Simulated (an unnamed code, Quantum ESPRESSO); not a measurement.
# In chain with one P atom in line: ballistic transmission, part 3 of 4

Wanted: the transmission near the Fermi level and the conductance of this junction: In chain with one P atom in line.

Quantum ESPRESSO 7.5; plane-wave DFT, PBE, GBRV ultrasoft pseudopotentials; cross-check by the unnamed code with PAW datasets.

So far. Step 2 (SCF with pw.x): The run needed 30 iterations to bring the estimated error under 1e-07 Ry; the largest force on any atom, held or free, is 0.84 eV/Å. Step 3 (Transmission with pwcond.x): At no point does T exceed the number of channels.

### Step 4. Transmission with pwcond.x, with nz1 = 1

Level of this step: transmission by pwcond, lead and junction from one cell; plane-wave DFT, PBE, GBRV ultrasoft pseudopotentials (Quantum ESPRESSO).

How much does a setting matter? One run is repeated with a change.

File cond.w.in:

```
&inputcond
  outdir = './out'
  prefixt = 'scf'
  tran_file = 'cond.w.dat'
  bdl = 0.7866666667
  bds = 4.1954933333
  ikind = 1
  ewind = 4.0
  epsproj = 1e-05
  nz1 = 1
  energy0 = 2.0
  denergy = -0.1
/
1
  0.00000000 0.00000000 1.00000000
41
```

Launch:

```bash
> OMP_NUM_THREADS=1 mpirun -n 2 pwcond.x -in cond.w.in > cond.w.out
```

What it wrote:

```text
[banner, memory and clock lines left out]
Program PWCOND v.7.5 starts
[citation notice left out]

[...]
./out/scf.save/

[...]
negative rho (up, down):  6.010E-03 0.000E+00
     Reading collected, re-writing distributed wavefunctions

===== INPUT FILE containing all the regions =====

     GEOMETRY:

     lattice parameter (alat)  =      14.1729  a.u.
     the volume                =   11944.3749 (a.u.)^3
     the cross section         =     200.8724 (a.u.)^2
     l of the unit cell        =       4.1955 (alat)
     number of atoms/cell      =           11
     number of atomic types    =            2

     crystal axes: (cart. coord. in units of alat)
               a(1) = (  1.0000  0.0000  0.0000 )
               a(2) = (  0.0000  1.0000  0.0000 )
               a(3) = (  0.0000  0.0000  4.1955 )

   Cartesian axes

     site n.     atom                  positions (alat units)
          1        In     tau(  1)=(  0.5000  0.5000  4.1955  )
          2        In     tau(  2)=(  0.5000  0.5000  0.3933  )
          3        In     tau(  3)=(  0.5000  0.5000  0.7867  )
          4        In     tau(  4)=(  0.5000  0.5000  1.1800  )
          5        In     tau(  5)=(  0.5000  0.5000  1.5733  )
          6        P      tau(  6)=(  0.5000  0.5000  1.9011  )
          7        In     tau(  7)=(  0.5000  0.5000  2.2288  )
          8        In     tau(  8)=(  0.5000  0.5000  2.6222  )
          9        In     tau(  9)=(  0.5000  0.5000  3.0155  )
         10        In     tau( 10)=(  0.5000  0.5000  3.4088  )
         11        In     tau( 11)=(  0.5000  0.5000  3.8022  )

     nr1s                      =           54
     nr2s                      =           54
     nr3s                      =          225
     nr1sx                     =           54
     nr2sx                     =           54
     nr3sx                     =          225
     nr1                       =           60
     nr2                       =           60
     nr3                       =          250
     nr1x                      =           60
     nr2x                      =           60
     nr3x                      =          250

 _______________________________
  Radii of nonlocal spheres:

     type       ibeta     ang. mom.          radius (alat units)
       In         1         0                    0.1706
       In         2         0                    0.1706
       In         3         1                    0.1706
       In         4         1                    0.1706
       In         5         2                    0.1706
       In         6         2                    0.1706
       P          1         0                    0.1062
       P          2         0                    0.1062
       P          3         1                    0.1062
       P          4         1                    0.1062
       P          5         2                    0.1062
       P          6         2                    0.1062
----- General information -----

--- T calc. with identical leads (ikind=1) ---

     nrx                       =           54
     nry                       =           54
     nz1                       =            1

     energy0               =         2.0E+00
     denergy               =        -1.0E-01
     nenergy               =         41
     ecut2d                =         3.4E+01
     ewind                 =         4.0E+00
     epsproj               =         1.0E-05

     number of k_|| points=    1
                       cryst. coord.
        k(    1) = (   0.0000000   0.0000000), wk =   1.0000000
----- Information about left/right lead -----

     nocros                   =           18
     noins                    =           18
     norb                     =           54
     norbf                    =          180
     nrz                      =           42

      iorb      type   ibeta   ang. mom.   m       position (alat)
        1        1       1        0        1   taunew(   1)=(  0.5000  0.5000  0.0000)
        2        1       2        0        1   taunew(   2)=(  0.5000  0.5000  0.0000)
[...]
54        1       6        2        5   taunew(  54)=(  0.5000  0.5000  0.7867)
    k slab    z(k)  z(k+1)     crossing(iorb=1,norb)
    1   0.0000 0.0187 0.0187   111111111111111111000000000000000000000000000000000000
    2   0.0187 0.0375 0.0187   111111111111111111000000000000000000000000000000000000
[...]
42   0.7679 0.7867 0.0187   000000000000000000000000000000000000111111111111111111
----- Information about scattering region -----

     noins                    =          144
     norb                     =          180
     norbf                    =          180
     nrz                      =          183

      iorb      type   ibeta   ang. mom.   m       position (alat)
        1        1       1        0        1   taunew(   1)=(  0.5000  0.5000 -0.0000)
        2        1       2        0        1   taunew(   2)=(  0.5000  0.5000 -0.0000)
[...]
180        1       6        2        5   taunew( 180)=(  0.5000  0.5000  3.4088)
 ngper, shell number =          545          70
 ngper, n2d =          545         182
---  E-Ef =    2.0000000  k =    0.0000000   0.0000000
---  ie =          1  ik =          1
 Nchannels of the left tip =            3
 Right moving states:
   k1(2pi/a)   k2(2pi/a)   E-Ef (eV)
   0.3115318   0.0000042   2.0000000
  -0.3175195   0.0000020   2.0000000
  -0.3175195   0.0000020   2.0000000
 Left moving states:
   k1(2pi/a)   k2(2pi/a)   E-Ef (eV)
  -0.3115318   0.0000042   2.0000000
   0.3175195   0.0000020   2.0000000
   0.3175195   0.0000020   2.0000000

 to transmit
 Band j to band i transmissions and reflections:
    j         i     |T_ij|^2    |R_ij|^2

    1 -->     1     0.81862     0.18138
    1 -->     2     0.00000     0.00000
    1 -->     3     0.00000     0.00000
   Total T_j, R_j =    0.81862  0.18138

    2 -->     1     0.00000     0.00000
    2 -->     2     0.81605     0.04461
    2 -->     3     0.00000     0.13933
   Total T_j, R_j =    0.81605  0.18395

    3 -->     1     0.00000     0.00000
    3 -->     2     0.00000     0.13933
    3 -->     3     0.81605     0.04461
   Total T_j, R_j =    0.81605  0.18395

E-Ef(ev), T(x2 spins) =    2.0000000   4.9014512
---  E-Ef =    1.9000000  k =    0.0000000   0.0000000
---  ie =          2  ik =          1
 Nchannels of the left tip =            3
 Right moving states:
   k1(2pi/a)   k2(2pi/a)   E-Ef (eV)
   0.3036740   0.0000042   1.9000000
  -0.3354655   0.0000020   1.9000000
  -0.3354655   0.0000020   1.9000000
 Left moving states:
   k1(2pi/a)   k2(2pi/a)   E-Ef (eV)
  -0.3036740   0.0000042   1.9000000
   0.3354655   0.0000020   1.9000000
   0.3354655   0.0000020   1.9000000

 to transmit
 Band j to band i transmissions and reflections:
    j         i     |T_ij|^2    |R_ij|^2

    1 -->     1     0.81682     0.18318
    1 -->     2     0.00000     0.00000
    1 -->     3     0.00000     0.00000
   Total T_j, R_j =    0.81682  0.18318

    2 -->     1     0.00000     0.00000
    2 -->     2     0.76178     0.05192
    2 -->     3     0.00000     0.18630
   Total T_j, R_j =    0.76178  0.23822

    3 -->     1     0.00000     0.00000
    3 -->     2     0.00000     0.18630
    3 -->     3     0.76178     0.05192
   Total T_j, R_j =    0.76178  0.23822

E-Ef(ev), T(x2 spins) =    1.9000000   4.6807725
---  E-Ef =    1.8000000  k =    0.0000000   0.0000000
---  ie =          3  ik =          1
 Nchannels of the left tip =            3
 Right moving states:
   k1(2pi/a)   k2(2pi/a)   E-Ef (eV)
   0.2957758   0.0000042   1.8000000
  -0.3536463   0.0000020   1.8000000
  -0.3536463   0.0000020   1.8000000
 Left moving states:
   k1(2pi/a)   k2(2pi/a)   E-Ef (eV)
  -0.2957758   0.0000042   1.8000000
   0.3536463   0.0000020   1.8000000
   0.3536463   0.0000020   1.8000000

 to transmit
 Band j to band i transmissions and reflections:
    j         i     |T_ij|^2    |R_ij|^2

    1 -->     1     0.81514     0.18486
    1 -->     2     0.00000     0.00000
    1 -->     3     0.00000     0.00000
   Total T_j, R_j =    0.81514  0.18486

    2 -->     1     0.00000     0.00000
    2 -->     2     0.70551     0.05840
    2 -->     3     0.00000     0.23609
   Total T_j, R_j =    0.70551  0.29449

    3 -->     1     0.00000     0.00000
    3 -->     2     0.00000     0.23609
    3 -->     3     0.70551     0.05840
   Total T_j, R_j =    0.70551  0.29449

E-Ef(ev), T(x2 spins) =    1.8000000   4.4523146
[... further energies and points left out ...]
---  E-Ef =   -1.8000000  k =    0.0000000   0.0000000
---  ie =         39  ik =          1
 Nchannels of the left tip =            0
 Right moving states:
   k1(2pi/a)   k2(2pi/a)   E-Ef (eV)
 Left moving states:
   k1(2pi/a)   k2(2pi/a)   E-Ef (eV)

 to transmit
          E-Ef(ev), T =   -1.8000000   0.0000000
---  E-Ef =   -1.9000000  k =    0.0000000   0.0000000
---  ie =         40  ik =          1
 Nchannels of the left tip =            0
 Right moving states:
   k1(2pi/a)   k2(2pi/a)   E-Ef (eV)
 Left moving states:
   k1(2pi/a)   k2(2pi/a)   E-Ef (eV)

 to transmit
          E-Ef(ev), T =   -1.9000000   0.0000000
---  E-Ef =   -2.0000000  k =    0.0000000   0.0000000
---  ie =         41  ik =          1
 Nchannels of the left tip =            1
 Right moving states:
   k1(2pi/a)   k2(2pi/a)   E-Ef (eV)
  -0.0205353   0.0000039  -2.0000000
 Left moving states:
   k1(2pi/a)   k2(2pi/a)   E-Ef (eV)
   0.0205353   0.0000039  -2.0000000

 to transmit
 Band j to band i transmissions and reflections:
    j         i     |T_ij|^2    |R_ij|^2

    1 -->     1     0.99992     0.00008
   Total T_j, R_j =    0.99992  0.00008

E-Ef(ev), T(x2 spins) =   -2.0000000   1.9998428
   T_tot     2.00000      0.49015E+01
   T_tot     1.90000      0.46808E+01
   T_tot     1.80000      0.44523E+01
   T_tot     1.70000      0.42268E+01
   T_tot     1.60000      0.40137E+01
   T_tot     1.50000      0.38197E+01
   T_tot     1.40000      0.36484E+01
   T_tot     1.30000      0.35004E+01
   T_tot     1.20000      0.33754E+01
   T_tot     1.10000      0.32706E+01
   T_tot     1.00000      0.29911E+01
   T_tot     0.90000      0.29311E+01
   T_tot     0.80000      0.28113E+01
   T_tot     0.70000      0.26880E+01
   T_tot     0.60000      0.25808E+01
   T_tot     0.50000      0.25063E+01
   T_tot     0.40000      0.24787E+01
   T_tot     0.30000      0.25122E+01
   T_tot     0.20000      0.26181E+01
   T_tot     0.10000      0.27770E+01
   T_tot    -0.00000      0.29050E+01
   T_tot    -0.10000      0.30002E+01
   T_tot    -0.20000      0.15091E+01
   T_tot    -0.30000      0.14894E+01
   T_tot    -0.40000      0.14652E+01
   T_tot    -0.50000      0.14351E+01
   T_tot    -0.60000      0.13969E+01
   T_tot    -0.70000      0.13471E+01
   T_tot    -0.80000      0.12800E+01
   T_tot    -0.90000      0.11846E+01
   T_tot    -1.00000      0.10381E+01
   T_tot    -1.10000      0.78305E+00
   T_tot    -1.20000      0.22269E+00
   T_tot    -1.30000      0.00000E+00
   T_tot    -1.40000      0.00000E+00
   T_tot    -1.50000      0.00000E+00
   T_tot    -1.60000      0.00000E+00
   T_tot    -1.70000      0.00000E+00
   T_tot    -1.80000      0.00000E+00
   T_tot    -1.90000      0.00000E+00
   T_tot    -2.00000      0.19998E+01

[...]
```

The changed values were drawn from a wide range, not chosen for quality; the comparison shows what they did here together.

Beside the run it was changed from:

| quantity | this run | unchanged run | difference |
| --- | --- | --- | --- |
| transmission at the Fermi level, one spin | 1.452 | 1.452 | 3.5e-4 |
| lead channels at the Fermi level, one spin | 3 | 3 | 0 |

Over all energies T moves by up to 0.045, at -1.2 eV.

The physical values in this table stay within 0.05 %.

[end of part 3 of 4]

[Logs are printed without paths, hosts, clocks, repeated set-up lines and the standing remarks that a program may print on its own settings, such as how far it seeks lower states.]

[Hosts, paths, dates, database ids (printed as entryN), source tags and the programs' standing remarks are cut or masked in the printed files.]

[Maps of the electrostatic potential energy from the unnamed code leave out the sawtooth potential of an applied field or a dipole correction, so their vacuum need not be flat; planar profiles and work functions include it.]
